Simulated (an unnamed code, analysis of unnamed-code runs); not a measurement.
# V_Cu (site 1) in monolayer Cu2SO4: energy, spin and levels, part 2 of 3

Question: what does V_Cu (site 1) cost in monolayer Cu2SO4, which spin state does it take, and where do its states lie against the vacuum level? Model: a cell of 42 host atoms with 1 Cu taken out, with vacuum above and below.

unnamed code; plane-wave PAW DFT, PBEsol; supercells relaxed in a periodic cell with vacuum, the primitive cell and the final single points with the Coulomb interaction cut along the normal.

So far. Step 4 (Band edges against the vacuum level): The band edges were searched for over the zone, on the density of this mesh. The valence top lies 5.44 eV and the conduction bottom 3.28 eV below the vacuum level: a gap of 2.16 eV.

### 5. Relaxing the neutral defect

Level of this step: plane-wave PAW DFT, PBEsol, fully periodic cell with vacuum; relaxation of a defect in a monolayer at fixed charge, a uniform background where charged (unnamed code).

Atoms start from random displacements, so no symmetry is imposed. The relaxation runs in a plain periodic cell, 16 Å high against 30 Å with the cut-off, with 14 Å between the perfect sheet and its image; that is cheaper, but a defect with a dipole feels the field of its images there. The electron count is odd, and the moment is held at 1 μB.

Input file q0_M1.relax/input.yaml:

```yaml
crystal:
  lattice:
    - [11.50150296, -0.04692012, 0.0]
    - [-5.30204664, 12.51376277, 0.0]
    - [0.0, 0.0, 16.0]
  atoms:
    - { symbol: Cu, position: [0.0, 0.0, 0.54323622] }
    - { symbol: Cu, position: [0.0, 0.16666667, 0.45676378] }
    - { symbol: S, position: [0.25, 0.16666667, 0.5] }
    - { symbol: O, position: [0.17003901, 0.07751734, 0.55571179] }
    - { symbol: O, position: [0.32996099, 0.13082466, 0.44428821] }
    - { symbol: O, position: [0.32996099, 0.255816, 0.55571179] }
    - { symbol: O, position: [0.17003901, 0.20250867, 0.44428821] }
    - { symbol: Cu, position: [0.0, 0.33333333, 0.54323622] }
    - { symbol: Cu, position: [0.0, 0.5, 0.45676378] }
    - { symbol: S, position: [0.25, 0.5, 0.5] }
    - { symbol: O, position: [0.17003901, 0.41085067, 0.55571179] }
    - { symbol: O, position: [0.32996099, 0.46415799, 0.44428821] }
    - { symbol: O, position: [0.32996099, 0.58914933, 0.55571179] }
    - { symbol: O, position: [0.17003901, 0.53584201, 0.44428821] }
    - { symbol: Cu, position: [0.0, 0.66666667, 0.54323622] }
    - { symbol: Cu, position: [0.0, 0.83333333, 0.45676378] }
    - { symbol: S, position: [0.25, 0.83333333, 0.5] }
    - { symbol: O, position: [0.17003901, 0.744184, 0.55571179] }
    - { symbol: O, position: [0.32996099, 0.79749133, 0.44428821] }
    - { symbol: O, position: [0.32996099, 0.92248266, 0.55571179] }
    - { symbol: O, position: [0.17003901, 0.86917534, 0.44428821] }
    - { symbol: Cu, position: [0.5, 0.0, 0.54323622] }
    - { symbol: Cu, position: [0.5, 0.16666667, 0.45676378] }
    - { symbol: S, position: [0.75, 0.16666667, 0.5] }
    - { symbol: O, position: [0.67003901, 0.07751734, 0.55571179] }
    - { symbol: O, position: [0.82996099, 0.13082466, 0.44428821] }
    - { symbol: O, position: [0.82996099, 0.255816, 0.55571179] }
    - { symbol: O, position: [0.67003901, 0.20250867, 0.44428821] }
    - { symbol: Cu, position: [0.5, 0.33333333, 0.54323622] }
    - { symbol: S, position: [0.75, 0.5, 0.5] }
    - { symbol: O, position: [0.67003901, 0.41085067, 0.55571179] }
    - { symbol: O, position: [0.82996099, 0.46415799, 0.44428821] }
    - { symbol: O, position: [0.82996099, 0.58914933, 0.55571179] }
    - { symbol: O, position: [0.67003901, 0.53584201, 0.44428821] }
    - { symbol: Cu, position: [0.5, 0.66666667, 0.54323622] }
    - { symbol: Cu, position: [0.5, 0.83333333, 0.45676378] }
    - { symbol: S, position: [0.75, 0.83333333, 0.5] }
    - { symbol: O, position: [0.67003901, 0.744184, 0.55571179] }
    - { symbol: O, position: [0.82996099, 0.79749133, 0.44428821] }
    - { symbol: O, position: [0.82996099, 0.92248266, 0.55571179] }
    - { symbol: O, position: [0.67003901, 0.86917534, 0.44428821] }
basis:
  ecutwfc: 420
  xc_grid: 2
hamiltonian:
  xc: pbesol
kpoints:
  mp_grid: { grid: [2, 1, 1] }
magnetization:
  spin_polarized: true
  initial_magnetization: 1
  spin_locking: { lock_magnetization: hard }
scf:
  occupations: { method: fixed }
  max_iter: 80
output:
  forces: true
relax:
  f_tol: 0.03
  max_steps: 80
  random_displacement: { amplitude: 0.08, seed: 4486 }
```

Started as:

```bash
$ dft run input.yaml --threads 4 --pin off --max-ram 10362MiB --backend cpu --events-out ev --progress --plain --runs-dir out
```

Numbers of over 12 decimals in the logs are rounded to 6 here.

What it wrote:

```text
[...]
Crystal: 41 atoms, lattice volume = 2298.853 Å³
Basis set: ecut = 420 eV, 44951 PW (Γ), exchange–correlation on 160×192×216 points (8 copies of the dense FFT grid, shifted against one another)
Bands: 236, of which v1, the nominal top of the filled ones, is band 195 counted from 1 (194 counted from 0)
Symmetry: 1 space group operations
k-points: 2
[...]
Starting moments: Σ|m| = 1 μB on 41 of 41 sites
[...]
SCF iter   1: F=—  HF=-91254.891806 eV  |F-HF|=—  |Δ(HF+E_count)|=         —  Δρ=4.68e-2 (↑4.33e-2 ↓4.68e-2)  dr2=1.52e2  dr2_m=1.25e-1  M=1.000 μB ∫|m|=1.046 μB  β_m=0.30  ethr=3.10e-3  ⟨swp⟩=5.0  Hψ=3540  notcnv=0  defer=152
[...]
spin=Collinear: Resta preconditioning applied to the charge; magnetization (m = ρ↑ − ρ↓) channel mixes plain (no charge-response kernel on spin).
SCF iter   2: F=—  HF=-91223.850862 eV  |F-HF|=—  |Δ(HF+E_count)|=    3.10e1  Δρ=1.91e-2 (↑1.78e-2 ↓1.91e-2)  dr2=1.99e1  dr2_m=4.24e-1  M=1.000 μB ∫|m|=1.054 μB  β_m=0.30  ethr=3.10e-3  ⟨swp⟩=3.2  Hψ=2139  notcnv=0  defer=157
[...]
SCF iter  23: F=-91217.714886 eV  HF=-91217.714886 eV  |F-HF|=1.33e-8  |Δ(HF+E_count)|=   2.91e-8  Δρ=1.63e-6 (↑1.15e-6 ↓1.63e-6)  dr2=8.08e-8  dr2_m=2.22e-8  M=1.000 μB ∫|m|=1.127 μB  ethr=2.16e-10  ⟨swp⟩=2.0  Hψ=1672  notcnv=0
SCF 1 converged in 23 iterations: F = -91217.714886 eV  dr2 = 8.08e-8
[...]
relax step   1: F+E_penalty+E_count = -91217.71488556 eV  Δ(F+E_penalty+E_count) = +0.000e0 eV  max|allowed force component| = 7.214e0 eV/Å  Δτ_max = 0.0000 Å  (23 SCF iters, dr2 threshold 2.25e-5 eV, accepted)
[...]
relax step   2: F+E_penalty+E_count = -91219.34464587 eV  Δ(F+E_penalty+E_count) = -1.630e0 eV  max|allowed force component| = 5.074e0 eV/Å  Δτ_max = 0.0692 Å  (15 SCF iters, dr2 threshold 1.00e-4 eV, accepted)
relax step   3: F+E_penalty+E_count = -91220.77121335 eV  Δ(F+E_penalty+E_count) = -1.427e0 eV  max|allowed force component| = 8.883e-1 eV/Å  Δτ_max = 0.2000 Å  (22 SCF iters, dr2 threshold 1.00e-4 eV, accepted)
relax step   4: F+E_penalty+E_count = -91220.83667291 eV  Δ(F+E_penalty+E_count) = -6.546e-2 eV  max|allowed force component| = 2.625e-1 eV/Å  Δτ_max = 0.1076 Å  (17 SCF iters, dr2 threshold 4.93e-5 eV, accepted)
relax step   5: F+E_penalty+E_count = -91220.81953668 eV  Δ(F+E_penalty+E_count) = +1.714e-2 eV  max|allowed force component| = 7.811e-1 eV/Å  Δτ_max = 0.1005 Å  (17 SCF iters, dr2 threshold 4.31e-6 eV, rejected (line search))
relax step   6: F+E_penalty+E_count = -91220.85077765 eV  Δ(F+E_penalty+E_count) = -1.410e-2 eV  max|allowed force component| = 6.158e-2 eV/Å  Δτ_max = 0.0503 Å  (24 SCF iters, accepted)
[...]
relax step   7: F+E_penalty+E_count = -91220.85311919 eV  Δ(F+E_penalty+E_count) = -2.342e-3 eV  max|allowed force component| = 4.775e-3 eV/Å  Δτ_max = 0.0300 Å  (20 SCF iters, accepted)
SCF converged after 20 iterations
Stability checked in part: among states of this total moment the steps that led to this state did not find it unstable. No probe was made; neither looks for a lower state of another moment (fixed_total_moment; see scf.lower_state_search)
Magnetization: 1.0000 μB (195.0000 up, 194.0000 down)
Absolute magnetization: 1.1323 μB (∫|ρ↑−ρ↓|, with the PAW one-centre terms)
[...]
Per-site moments (μB) at R_I (Å): [(0.035473, 0.754417), (0.047073, 0.753162), (-0.000130424, 0.613641), [... 38 left out ...]
Free energy (F): -91220.853119 eV
[...]
Internal energy: -91220.853119 eV  (E = F + TS)
E sigma→0 (E₀):  -91220.853119 eV
Fermi energy:    -3.030381 (↑ -3.029537, ↓ -3.055631) eV
[...]
--- Forces (eV/Å), atoms counted from 1 ---
  atom   1  Cu    -0.00016422    -0.00172129    -0.00094288
  atom   2  Cu    -0.00047013    -0.00032169    -0.00021385
  [... 3 atoms left out ...]
  atom   6  O      0.00009037    -0.00065210     0.00002025
  [... 3 atoms left out ...]
  atom  10  S      0.00121415    -0.00134290     0.00279729
  [... 1 atom left out ...]
  atom  12  O      0.00161249    -0.00169616    -0.00086350
  atom  13  O     -0.00044930    -0.00063221     0.00065590
  [... 15 atoms left out ...]
  atom  29  Cu    -0.00068587    -0.00011101     0.00114185
  atom  30  S     -0.00102770     0.00172274     0.00213040
  atom  31  O      0.00092913     0.00108268    -0.00159732
  [... 2 atoms left out ...]
  atom  34  O      0.00063767     0.00477486    -0.00079999
  atom  35  Cu     0.00198387    -0.00196806     0.00248001
  [... 2 atoms left out ...]
  atom  38  O      0.00169973    -0.00209029    -0.00076386
  [... 3 atoms left out ...]
  max |Σ_I F_I| component: 3.81e-6 eV/Å
--- Relaxed structure (7 steps of the walk, 6 accepted, 0 SCFs on fresh bases) ---
  F+E_penalty+E_count = -91220.85311919 eV   max|allowed force component| = 4.775e-3 eV/Å
  atoms:
    - { symbol: Cu, position: [0.000556, 0.000408, 0.541972] }
    - { symbol: Cu, position: [0.003854, 0.169647, 0.457066] }
    [... 3 atoms left out ...]
    - { symbol: O, position: [0.334016, 0.254396, 0.556293] }
    [... 3 atoms left out ...]
    - { symbol: S, position: [0.251564, 0.500136, 0.498424] }
    [... 1 atom left out ...]
    - { symbol: O, position: [0.329267, 0.462866, 0.447949] }
    - { symbol: O, position: [0.327893, 0.592086, 0.554980] }
    [... 15 atoms left out ...]
    - { symbol: Cu, position: [0.505151, 0.330059, 0.544350] }
    - { symbol: S, position: [0.748848, 0.499827, 0.499029] }
    - { symbol: O, position: [0.673199, 0.408168, 0.556071] }
    [... 2 atoms left out ...]
    - { symbol: O, position: [0.670355, 0.536449, 0.448714] }
    - { symbol: Cu, position: [0.495921, 0.670350, 0.543666] }
    [... 2 atoms left out ...]
    - { symbol: O, position: [0.666847, 0.746589, 0.556342] }
    [... 3 atoms left out ...]
```

Wall time 5.8 min (4 threads of Intel Xeon Platinum 8488C (Sapphire Rapids), shared host); peak memory 7.5 GiB.

In the next tables energies count from the displaced start, and moves from the positions in the input.

Relaxation path:

| step | energy less that of the first step (eV) | largest force component (eV/Å) |
| --- | --- | --- |
| 1 | 0.0000 | 7.2137 |
| 2 | -1.6298 | 5.0744 |
| 3 | -3.0563 | 0.8883 |
| 4 | -3.1218 | 0.2625 |
| 5 | -3.1047 | 0.7811 |
| 6 | -3.1359 | 0.0616 |
| 7 | -3.1382 | 0.0048 |

Relaxation step 5 was tried and not accepted.

The atoms that moved most (Å, from the sites as typed, ahead of the random displacement, the mean shift of all atoms taken out):

| atom | dx | dy | dz | length |
| --- | --- | --- | --- | --- |
| O11 | -0.084 | 0.066 | 0.051 | 0.118 |
| O33 | 0.079 | -0.061 | 0.051 | 0.113 |
| Cu29 | 0.072 | -0.042 | 0.023 | 0.086 |
| Cu35 | -0.072 | 0.045 | 0.012 | 0.086 |
| O34 | -0.005 | 0.007 | 0.076 | 0.077 |
| O12 | -0.006 | -0.017 | 0.064 | 0.066 |
| O38 | -0.055 | 0.029 | 0.015 | 0.064 |
| O31 | 0.045 | -0.035 | 0.011 | 0.058 |

The atoms nearest to the centre after the run:

| atom | distance (Å) |
| --- | --- |
| O34 | 1.827 |
| O12 | 1.830 |
| Cu35 | 2.717 |
| Cu29 | 2.722 |
| S10 | 2.935 |
| S30 | 2.942 |
| O13 | 3.147 |
| O31 | 3.164 |

With the common shift of the atoms taken out, the largest displacement is 0.12 Å, and the sheet with its defect is 0.10 Å thicker than the perfect one.

(Part 2 of 3 ends here.)

[Logs are printed without paths, hosts, clocks, repeated set-up lines and the standing remarks that a program may print on its own settings, such as how far it seeks lower states.]

[Hosts, paths, dates, database ids (printed as entryN), source tags and the programs' standing remarks are cut or masked in the printed files.]

[Maps of the electrostatic potential energy from the unnamed code leave out the sawtooth potential of an applied field or a dipole correction, so their vacuum need not be flat.]
